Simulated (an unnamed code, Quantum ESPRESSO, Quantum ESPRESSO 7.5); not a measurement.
## 1T-NbSSe, 1 layer in an electric field

How does 1T-NbSSe, 1 layer respond to a gate-like field without added charge?

Program: Quantum ESPRESSO 7.5. Level of theory: plane-wave DFT, LDA, GBRV ultrasoft pseudopotentials (geometry and cross-check by the unnamed code with PAW datasets; geometry under PBE). Results are calculated unless marked as measured.

**1. The starting structure**

The cell holds 3 atoms: 1 Se, 1 Nb and 1 S. Cell: a = 3.405 Å, b = 3.405 Å, c = 20.463 Å, α = 90.0°, β = 90.0°, γ = 120.0°. It derives from NbSSe. Vacuum lies along c.

This sheet is a model structure: its symmetry is held, and its stability is not tested here.

This run has no spin polarisation although its electron count is odd. A spin-polarised state was not tried and may lie lower.

**2. Relaxation with the unnamed code**

A relaxation in the unnamed code fixes the structure of this slab for the runs on it.

input.yaml

```yaml
crystal:
  lattice:
    - [3.405, 0.0, 0.0]
    - [-1.7025, 2.9488164999, 0.0]
    - [0.0, 0.0, 20.4627737684]
  atoms:
    - { symbol: Se, position: [0.6666666667, 0.3333333333, 0.4153884559] }
    - { symbol: Nb, position: [0.0, 0.0, 0.5055484242] }
    - { symbol: S, position: [0.3333333333, 0.6666666667, 0.5846115441] }
kpoints:
  mp_grid: { grid: [12, 12, 1] }
hamiltonian:
  xc: pbe
scf:
  occupations: { method: fermi_dirac, width: 0.05 }
  convergence: { dr2_threshold: 1.0e-08 }
efield:
  axis: 3
  dipole_correction: true
  ramp_position: 0.97
  ramp_width: 0.04
relax:
  f_tol: 0.01
  cell: { fix: [c, alpha, beta] }
output:
  write_potential: true
  write_density: true
  volumetric_format: npy
```

Command:

```console
$ dft run input.yaml --threads 4 --pin off --max-ram 8192MiB --backend cpu --events-out ev --progress --plain --runs-dir out
```

Numbers of over 12 decimals in the logs are rounded to 6 here.

The program printed:

```text
Warning: relax.cell: scf.convergence.dr2_threshold = 1e-8 eV is looser than the 3e-10 eV advised for a relaxation that steers and ends on the stress (1e-10 eV for each atom of the cell: 3). What an SCF threshold leaves in a stress goes as its square root, and in the free energy as the threshold itself, and one threshold admits the most on a small cell: [figures from the program's tests cut] Set scf.convergence.dr2_threshold to 3e-10 eV or tighter. The threshold is an SCF's pass mark: one that does not reach it within its budget of iterations ends unconverged, or closes short of it on a stop that the run arms, and scf.convergence.dr2_threshold's page says what that costs each kind of run
Engine: dft, x86_64-unknown-linux-gnu
Pseudopotentials: kind: paw
Pseudopotential: Se, paw, valence charge 16, recommended cutoff 420 eV (normal), Se.paw
Pseudopotential: Nb, paw, valence charge 13, recommended cutoff 420 eV (normal), Nb.paw
Pseudopotential: S, paw, valence charge 6, recommended cutoff 420 eV (normal), S.paw
Functional definition: PBE
  parameter kappa = 0.804
  parameter beta = 0.066725
  exchange = pbe_x(kappa = kappa, mu = beta*pi^2/3)
  correlation = pbe_c(beta = beta)
Crystal: 3 atoms, lattice volume = 205.461 Å³
Basis set: ecut = 420 eV, 4017 PW (Γ), exchange–correlation on 48×48×288 points (8 copies of the dense FFT grid, shifted against one another)
Bands: 22, of which v1, the nominal top of the filled ones, is band 18 counted from 1 (17 counted from 0)
Symmetry: 6 space group operations
Space group: P3m1 (ITA 156), of the structure as read, at distance tolerance 5.9e-5 Å
k-points: 19 of 144 (time reversal used)
Non-local potential: Se, projectors of the file, l = 0: 2, l = 1: 2, l = 2: 3, l = 3: 1
Non-local potential: Nb, projectors of the file, l = 0: 3, l = 1: 2, l = 2: 2, l = 3: 1
Non-local potential: S, projectors of the file, l = 0: 2, l = 1: 2, l = 2: 2
PAW form: soft (Blöchl's): semilocal exchange-correlation on the pseudo side does not see the compensation charge
PAW one-centre angular grid: Se, 590 points (default); XC on 64 Gauss nodes
PAW one-centre angular grid: Nb, 590 points (default); XC on 64 Gauss nodes
PAW one-centre angular grid: S, 110 points (default); XC on 64 Gauss nodes
Initial density: superposition of atomic densities (neutral atoms: chi_scale 0, normalization atom), corrected by the library's trained network
Initial wavefunctions: pseudopotential atomic-orbital guess
Functional: x = pbe(κ = 0.804, μ = 0.219515), c = pbe(β = 0.066725)
SCF iter   1: F=—  HF=-10926.038076 eV  |F-HF|=—  |Δ(HF+E_count)|=         —  Δρ=2.25e-3  dr2=8.83e-2  ethr=1.77e-3  p=-0.051 e·Å  D=-4.52e-2 V/Å  ΔV_dip=0.93 eV  dr2_dipole=2.41e-2  V_vac-E_F(+/−)=5.64/4.72 eV  ⟨swp⟩=8.5  Hψ=2239  notcnv=0
efield: sawtooth ramp at fractional position 0.9700 (set: `efield.ramp_position`, or a place that a band, a saddle search or an elastic batch's reference lends), width 0.0400; the density the first Hamiltonian is built on has a dipole p = -0.051 e·Å; the dipole correction subtracts the counter field D = -4.52e-2 V/Å, which shifts the + side's vacuum level by +0.93 eV against the − side's; the planar-averaged density in the ramp window peaks in size at 2.6e-5 e/Å³
preconditioner: auto → LDOS  [metal: Δε(μ)=0.049 eV  Ē_g=7.464 eV  σ=0.050 eV  W_gap=0.23  n_scr=12 (ndim 8)  ℏωp=10.7 eV  f_vac=0.659  D(μ)=2.24/eV (n_scr^D=8)  β→1.0]
SCF iter   2: F=—  HF=-10926.037153 eV  |F-HF|=—  |Δ(HF+E_count)|=   9.23e-4  Δρ=1.97e-3  dr2=2.93e-2  ethr=2.52e-4  p=-0.033 e·Å  D=-2.91e-2 V/Å  ΔV_dip=0.60 eV  dr2_dipole=1.07e-3  V_vac-E_F(+/−)=5.56/4.96 eV  ⟨swp⟩=2.5  Hψ=767  notcnv=0
SCF iter   3: F=—  HF=-10926.033739 eV  |F-HF|=—  |Δ(HF+E_count)|=   3.41e-3  Δρ=4.12e-4  dr2=1.84e-3  ethr=8.36e-5  p=-0.035 e·Å  D=-3.07e-2 V/Å  ΔV_dip=0.63 eV  dr2_dipole=5.45e-4  V_vac-E_F(+/−)=5.51/4.88 eV  ⟨swp⟩=2.0  Hψ=600  notcnv=0
SCF iter   4: F=—  HF=-10926.033701 eV  |F-HF|=—  |Δ(HF+E_count)|=   3.73e-5  Δρ=1.27e-4  dr2=1.03e-4  ethr=5.26e-6  p=-0.032 e·Å  D=-2.80e-2 V/Å  ΔV_dip=0.57 eV  dr2_dipole=2.54e-5  V_vac-E_F(+/−)=5.47/4.90 eV  ⟨swp⟩=1.8  Hψ=490  notcnv=0
SCF iter   5: F=—  HF=-10926.033708 eV  |F-HF|=—  |Δ(HF+E_count)|=   6.80e-6  Δρ=4.39e-5  dr2=4.49e-6  ethr=2.95e-7  p=-0.031 e·Å  D=-2.72e-2 V/Å  ΔV_dip=0.56 eV  dr2_dipole=1.47e-7  V_vac-E_F(+/−)=5.46/4.90 eV  ⟨swp⟩=2.1  Hψ=600  notcnv=0
SCF iter   6: F=—  HF=-10926.033670 eV  |F-HF|=—  |Δ(HF+E_count)|=   3.83e-5  Δρ=1.30e-5  dr2=6.60e-7  ethr=1.28e-8  p=-0.031 e·Å  D=-2.71e-2 V/Å  ΔV_dip=0.55 eV  dr2_dipole=9.61e-9  V_vac-E_F(+/−)=5.46/4.90 eV  ⟨swp⟩=2.6  Hψ=745  notcnv=0
SCF iter   7: F=—  HF=-10926.033670 eV  |F-HF|=—  |Δ(HF+E_count)|=   3.10e-7  Δρ=3.07e-6  dr2=4.23e-8  ethr=1.89e-9  p=-0.031 e·Å  D=-2.71e-2 V/Å  ΔV_dip=0.55 eV  dr2_dipole=1.59e-10  V_vac-E_F(+/−)=5.46/4.90 eV  ⟨swp⟩=2.3  Hψ=586  notcnv=0
SCF iter   8: F=-10926.033670 eV  HF=-10926.033670 eV  |F-HF|=9.85e-9  |Δ(HF+E_count)|=   5.99e-8  Δρ=8.70e-7  dr2=1.79e-9  ethr=2.86e-11  p=-0.031 e·Å  D=-2.71e-2 V/Å  ΔV_dip=0.55 eV  dr2_dipole=2.42e-11  V_vac-E_F(+/−)=5.46/4.90 eV  ⟨swp⟩=9.6  Hψ=2760  notcnv=0
SCF 1 converged in 8 iterations: F = -10926.033670 eV  dr2 = 1.79e-9
  greatest PAW one-centre occupation: 1.000 electrons in one spin orbital (limit 2), on the Se atom at site 0 (counted from 0), in its partial waves of l = 2
relax step   1: F+E_penalty+E_count = -10926.03367016 eV  Δ(F+E_penalty+E_count) = +0.000e0 eV  max|allowed force component| = 1.408e0 eV/Å  Δτ_max = 0.0000 Å  P = -1.994 GPa  Ω = 205.461 Å³  fix = [c, alpha, beta]  reactions: c -3.715 GPa  (8 SCF iters, accepted)
Crystal: 3 atoms, lattice volume = 205.666 Å³
Initial density: handed on by an earlier stage of this run
Initial wavefunctions: those handed on with the density
iter 1 solved again at ethr=5.72e-4 eV; its pass at ethr=3.10e-3 eV (dr2=2.00e-1 eV) is discarded
SCF iter   1: F=—  HF=-10926.159555 eV  |F-HF|=—  |Δ(HF+E_count)|=         —  Δρ=6.28e-3  dr2=2.04e-1  ethr=5.72e-4  p=-0.031 e·Å  D=-2.71e-2 V/Å  ΔV_dip=0.55 eV  dr2_dipole=2.03e-4  V_vac-E_F(+/−)=5.53/4.97 eV  ⟨swp⟩=1.9  Hψ=2437  notcnv=0
[...]
SCF iter   2: F=—  HF=-10926.207040 eV  |F-HF|=—  |Δ(HF+E_count)|=   5.20e-3  Δρ=1.67e-3  dr2=2.25e-2  ethr=1.57e-4  p=-0.020 e·Å  D=-1.70e-2 V/Å  ΔV_dip=0.35 eV  dr2_dipole=1.79e-3  V_vac-E_F(+/−)=5.32/4.97 eV  ⟨swp⟩=2.0  Hψ=627  notcnv=0
SCF iter   3: F=—  HF=-10926.204657 eV  |F-HF|=—  |Δ(HF+E_count)|=   2.38e-3  Δρ=3.74e-4  dr2=9.54e-4  ethr=6.44e-5  p=-0.025 e·Å  D=-2.17e-2 V/Å  ΔV_dip=0.44 eV  dr2_dipole=8.01e-6  V_vac-E_F(+/−)=5.28/4.84 eV  ⟨swp⟩=2.0  Hψ=624  notcnv=0
SCF iter   4: F=—  HF=-10926.204529 eV  |F-HF|=—  |Δ(HF+E_count)|=   1.28e-4  Δρ=1.34e-4  dr2=6.16e-5  ethr=2.73e-6  p=-0.025 e·Å  D=-2.12e-2 V/Å  ΔV_dip=0.43 eV  dr2_dipole=4.24e-6  V_vac-E_F(+/−)=5.30/4.86 eV  ⟨swp⟩=2.7  Hψ=598  notcnv=0
SCF iter   5: F=—  HF=-10926.204468 eV  |F-HF|=—  |Δ(HF+E_count)|=   6.09e-5  Δρ=3.60e-5  dr2=3.76e-6  ethr=1.76e-7  p=-0.025 e·Å  D=-2.15e-2 V/Å  ΔV_dip=0.44 eV  dr2_dipole=4.42e-7  V_vac-E_F(+/−)=5.30/4.86 eV  ⟨swp⟩=2.7  Hψ=734  notcnv=0
SCF iter   6: F=—  HF=-10926.204452 eV  |F-HF|=—  |Δ(HF+E_count)|=   1.67e-5  Δρ=9.13e-6  dr2=1.40e-7  ethr=1.07e-8  p=-0.025 e·Å  D=-2.16e-2 V/Å  ΔV_dip=0.44 eV  dr2_dipole=6.95e-10  V_vac-E_F(+/−)=5.30/4.86 eV  ⟨swp⟩=2.8  Hψ=776  notcnv=0
SCF iter   7: F=-10926.204452 eV  HF=-10926.204452 eV  |F-HF|=4.75e-8  |Δ(HF+E_count)|=   3.41e-7  Δρ=2.35e-6  dr2=8.87e-9  ethr=2.86e-11  p=-0.025 e·Å  D=-2.16e-2 V/Å  ΔV_dip=0.44 eV  dr2_dipole=9.70e-11  V_vac-E_F(+/−)=5.30/4.86 eV  ⟨swp⟩=8.2  Hψ=3251  notcnv=0
SCF 3 converged in 7 iterations: F = -10926.204452 eV  dr2 = 8.87e-9
relax step   3: F+E_penalty+E_count = -10926.20445191 eV  Δ(F+E_penalty+E_count) = -7.383e-2 eV  max|allowed force component| = 1.249e-1 eV/Å  Δτ_max = 0.0691 Å  P = -0.209 GPa  Ω = 209.678 Å³  energy of the carried Pulay correction = -1.089e-4 eV  fix = [c, alpha, beta]  reactions: c -0.296 GPa  (7 SCF iters, accepted)
[...]
relax step   4: F+E_penalty+E_count = -10926.20558695 eV  Δ(F+E_penalty+E_count) = -1.135e-3 eV  max|allowed force component| = 1.707e-2 eV/Å  Δτ_max = 0.0080 Å  P = -0.026 GPa  Ω = 209.551 Å³  energy of the carried Pulay correction = -1.057e-4 eV  fix = [c, alpha, beta]  reactions: c -0.029 GPa  (6 SCF iters, accepted)
[...]
relax step   5: F+E_penalty+E_count = -10926.20560491 eV  Δ(F+E_penalty+E_count) = -1.796e-5 eV  max|allowed force component| = 1.816e-3 eV/Å  Δτ_max = 0.0008 Å  P = -0.001 GPa  Ω = 209.478 Å³  energy of the carried Pulay correction = -1.038e-4 eV  fix = [c, alpha, beta]  reactions: c -0.001 GPa  (4 SCF iters, accepted)
Initial wavefunctions: pseudopotential atomic-orbital guess (no wavefunctions were taken with the density)
iter 1 solved again at ethr=2.04e-7 eV; its pass at ethr=3.10e-3 eV (dr2=7.15e-5 eV) is discarded
SCF iter   1: F=—  HF=-10926.201513 eV  |F-HF|=—  |Δ(HF+E_count)|=         —  Δρ=1.89e-4  dr2=1.68e-6  ethr=2.04e-7  p=-0.025 e·Å  D=-2.12e-2 V/Å  ΔV_dip=0.43 eV  dr2_dipole=7.78e-9  V_vac-E_F(+/−)=5.29/4.86 eV  ⟨swp⟩=4.0  Hψ=3601  notcnv=0
efield: sawtooth ramp at fractional position 0.9700 (set: `efield.ramp_position`, or a place that a band, a saddle search or an elastic batch's reference lends), width 0.0400; the density the first Hamiltonian is built on has a dipole p = -0.025 e·Å; the dipole correction subtracts the counter field D = -2.12e-2 V/Å, which shifts the + side's vacuum level by +0.43 eV against the − side's; the planar-averaged density in the ramp window peaks in size at 7.5e-6 e/Å³
SCF iter   2: F=—  HF=-10926.205717 eV  |F-HF|=—  |Δ(HF+E_count)|=   4.20e-3  Δρ=4.50e-6  dr2=1.31e-7  ethr=4.79e-9  p=-0.024 e·Å  D=-2.11e-2 V/Å  ΔV_dip=0.43 eV  dr2_dipole=1.82e-9  V_vac-E_F(+/−)=5.29/4.86 eV  ⟨swp⟩=3.3  Hψ=746  notcnv=0
SCF iter   3: F=—  HF=-10926.205716 eV  |F-HF|=—  |Δ(HF+E_count)|=   8.41e-7  Δρ=2.74e-6  dr2=2.46e-8  ethr=3.74e-10  p=-0.025 e·Å  D=-2.12e-2 V/Å  ΔV_dip=0.43 eV  dr2_dipole=8.87e-10  V_vac-E_F(+/−)=5.29/4.86 eV  ⟨swp⟩=2.3  Hψ=747  notcnv=0
SCF iter   4: F=-10926.205717 eV  HF=-10926.205717 eV  |F-HF|=1.39e-9  |Δ(HF+E_count)|=   8.08e-7  Δρ=6.91e-7  dr2=2.39e-9  ethr=2.86e-11  p=-0.025 e·Å  D=-2.12e-2 V/Å  ΔV_dip=0.43 eV  dr2_dipole=1.99e-10  V_vac-E_F(+/−)=5.29/4.86 eV  ⟨swp⟩=12.6  Hψ=3097  notcnv=0
SCF 6 converged in 4 iterations: F = -10926.205717 eV  dr2 = 2.39e-9
relax step   6: F+E_penalty+E_count = -10926.20571675 eV  Δ(F+E_penalty+E_count) = -1.118e-4 eV  max|allowed force component| = 1.754e-3 eV/Å  Δτ_max = 0.0000 Å  P = -0.001 GPa  Ω = 209.478 Å³  fix = [c, alpha, beta]  reactions: c -0.000 GPa  stress off target by 9.24e-4 GPa on what of the cell is left free  SCF on the basis re-selected at this cell (its energy is not comparable with the rows above)  (4 SCF iters)
basis re-selected at this cell: Δ(F+E_penalty+E_count) = -1.118e-4 eV, ΔP = +0.000 GPa vs the last step (what re-selecting the basis moved, of the pressure what is left beyond the Pulay correction that the steps carried, after the strain that the cell walked since its last selection, with what the two solves' SCF thresholds leave and, on support functions, any second-order correction that the steps lacked; it is no m [...]
SCF converged after 4 iterations
Free energy (F): -10926.205717 eV
Harris-Foulkes:  -10926.205717 eV  (|F-HF|=1.39e-9)
Internal energy: -10926.189829 eV  (E = F + TS)
E sigma→0 (E₀):  -10926.197773 eV
Entropy (-TS):   -0.015887 eV (-5.296 meV/atom)
Fermi energy:    -0.406127 eV
Dipole field:    D = -0.021167 V/Å  (p = -0.024504 e·Å, saw-weighted, corrected)
Work function:   Φ+ = 5.2889 eV   Φ− = 4.8558 eV
Levels:          The Fermi level and band energies are counted from a zero that moves with the ramp; work functions are not
--- Per-component energies (eV) ---
  E_band       = -886.042173
  E_kinetic    = 617.973035
  E_local      = -25844.130020  (includes V_loc(G=0)·N_el)
  E_nonlocal   = -448.676227
  E_hartree    = 12539.908536
  E_xc         = -376.588919
  E_vxc        = -398.159843  (∫ρ·V_xc dr)
  E_paw        = -5584.445891  (= ΣΔE_a)
  E_vpaw       = 107.290370  (= ΣTr[D̂ρ^β])
  E_aug_tail   = -0.000584  (compensation charges beyond the density's cutoff)
  E_efield     = 0.000259  (sawtooth field / dipole correction)
  E_vefield    = -0.155371  (∫n·V_field dr)
  E_ewald      = 8169.769982
  E_smearing   = -0.015887  (= −TS)
  E_closure    = -0.000000  (closes the sum)
  Σ components = -10926.205717   (vs F -10926.205717, Δ=0.00e0)
--- Forces (eV/Å), atoms counted from 1 ---
  atom   1  Se     0.00000000     0.00000000    -0.00071743
  atom   2  Nb     0.00000000    -0.00000000     0.00175064
  atom   3  S      0.00000000    -0.00000000    -0.00104472
  max |Σ_I F_I| component: 1.15e-5 eV/Å
--- Stress (GPa, compression-positive) ---
       -0.000924       0.000000       0.000000
        0.000000      -0.000924      -0.000000
        0.000000      -0.000000      -0.000285
  P = ⅓ Tr σ = -0.0007 GPa (-0.007 kbar)
--- Band table (eV; the first three rows and the last of 19) ---
  k-point 0: bands = [... 14 lower, -2.7423, -0.5307, -0.5307, -0.4238, -0.4238, -0.1168, 3.2736, 3.2736]
  k-point 1: bands = [... 14 lower, -2.4745, -1.4455, -1.0965, -0.3166, 0.1482, 0.2560, 2.8940, 3.2223]
  k-point 2: bands = [... 14 lower, -2.7425, -2.1307, -1.5853, -0.5061, 0.6230, 0.6487, 2.4652, 3.1627]
  k-point 18: bands = [... 14 lower, -3.6471, -3.5813, -3.4487, 0.8268, 0.8620, 0.8936, 3.2289, 3.4180]
--- Relaxed structure (5 steps of the walk, 5 accepted, 1 SCFs on fresh bases) ---
  F+E_penalty+E_count = -10926.20571675 eV   max|allowed force component| = 1.754e-3 eV/Å   (the final SCF, on the basis selected at the relaxed cell)
  cell:  # Å, volume = 209.4776 Å³
    - [3.438122, 2.451497447999877e-18, 0]
    - [-1.719061, 2.977501, 0]
    - [0, 0, 20.4627737684]
  atoms:
    - { symbol: Se, position: [0.666667, 0.333333, 0.421952] }
    - { symbol: Nb, position: [-1.7129990356967993e-19, 0, 0.505326] }
    - { symbol: S, position: [0.333333, 0.666667, 0.578270] }
```

Wall time 9.3 s (4 threads of Intel Xeon 6975P-C (Granite Rapids), shared host); peak memory 0.62 GiB.

Relaxation path:

```tsv
step	energy less that of the first step (eV)	largest force component (eV/Å)	pressure (GPa)	volume (Å³)
1	0.0000	1.4080	-1.99	205.46
2	-0.0970	1.3355	1.73	205.67
3	-0.1708	0.1249	-0.21	209.68
4	-0.1719	0.0171	-0.03	209.55
5	-0.1719	0.0018	0.00	209.48
6*	-0.1720	0.0018	0.00	209.48
```

Relaxation steps marked * repeat the geometry before them on a plane-wave basis chosen anew for their cell, so energy and pressure can jump there.

```tsv
cell as run	before	after	change
a (Å)	3.405	3.438	+1.0 %
b (Å)	3.405	3.438	+1.0 %
```

The atoms that moved most (Å, along periodic axes as changes of fractional coordinates times the final cell, across vacuum about the mean position):

```tsv
atom	dx	dy	dz	length
Se1	0.000	0.000	0.134	0.134
S3	0.000	0.000	-0.130	0.130
```

Final coordinates:

```xyz
3
Lattice="3.4381 0.0000 0.0000 -1.7191 2.9775 0.0000 0.0000 0.0000 20.4628" Properties=species:S:1:pos:R:3
Se    1.7191    0.9925    8.6343
Nb    0.0000    0.0000   10.3404
S     0.0000    1.9850   11.8330
```

Numbers from this step:

| Item | Value |
| --- | --- |
| free energy | -10926.2057 eV |
| energy at zero smearing | -10926.1978 eV |
| smearing term TS | 0.01589 eV |
| Fermi energy | -0.4061 eV |
| symmetry operations | 6 |
| work function of the upper face | 5.289 eV |
| work function of the lower face | 4.856 eV |
| dipole along the normal | -0.02450 e·Å |

(Part 1 of 5 ends here.)

[Logs are printed without paths, hosts, clocks, repeated set-up lines and the standing remarks that a program may print on its own settings, such as how far it seeks lower states.]

[Hosts, paths, dates, database ids (printed as entryN), source tags and the programs' standing remarks are cut or masked in the printed files.]

[Maps of the electrostatic potential energy from the unnamed code leave out the sawtooth potential of an applied field or a dipole correction, so their vacuum need not be flat; planar profiles and work functions include it.]
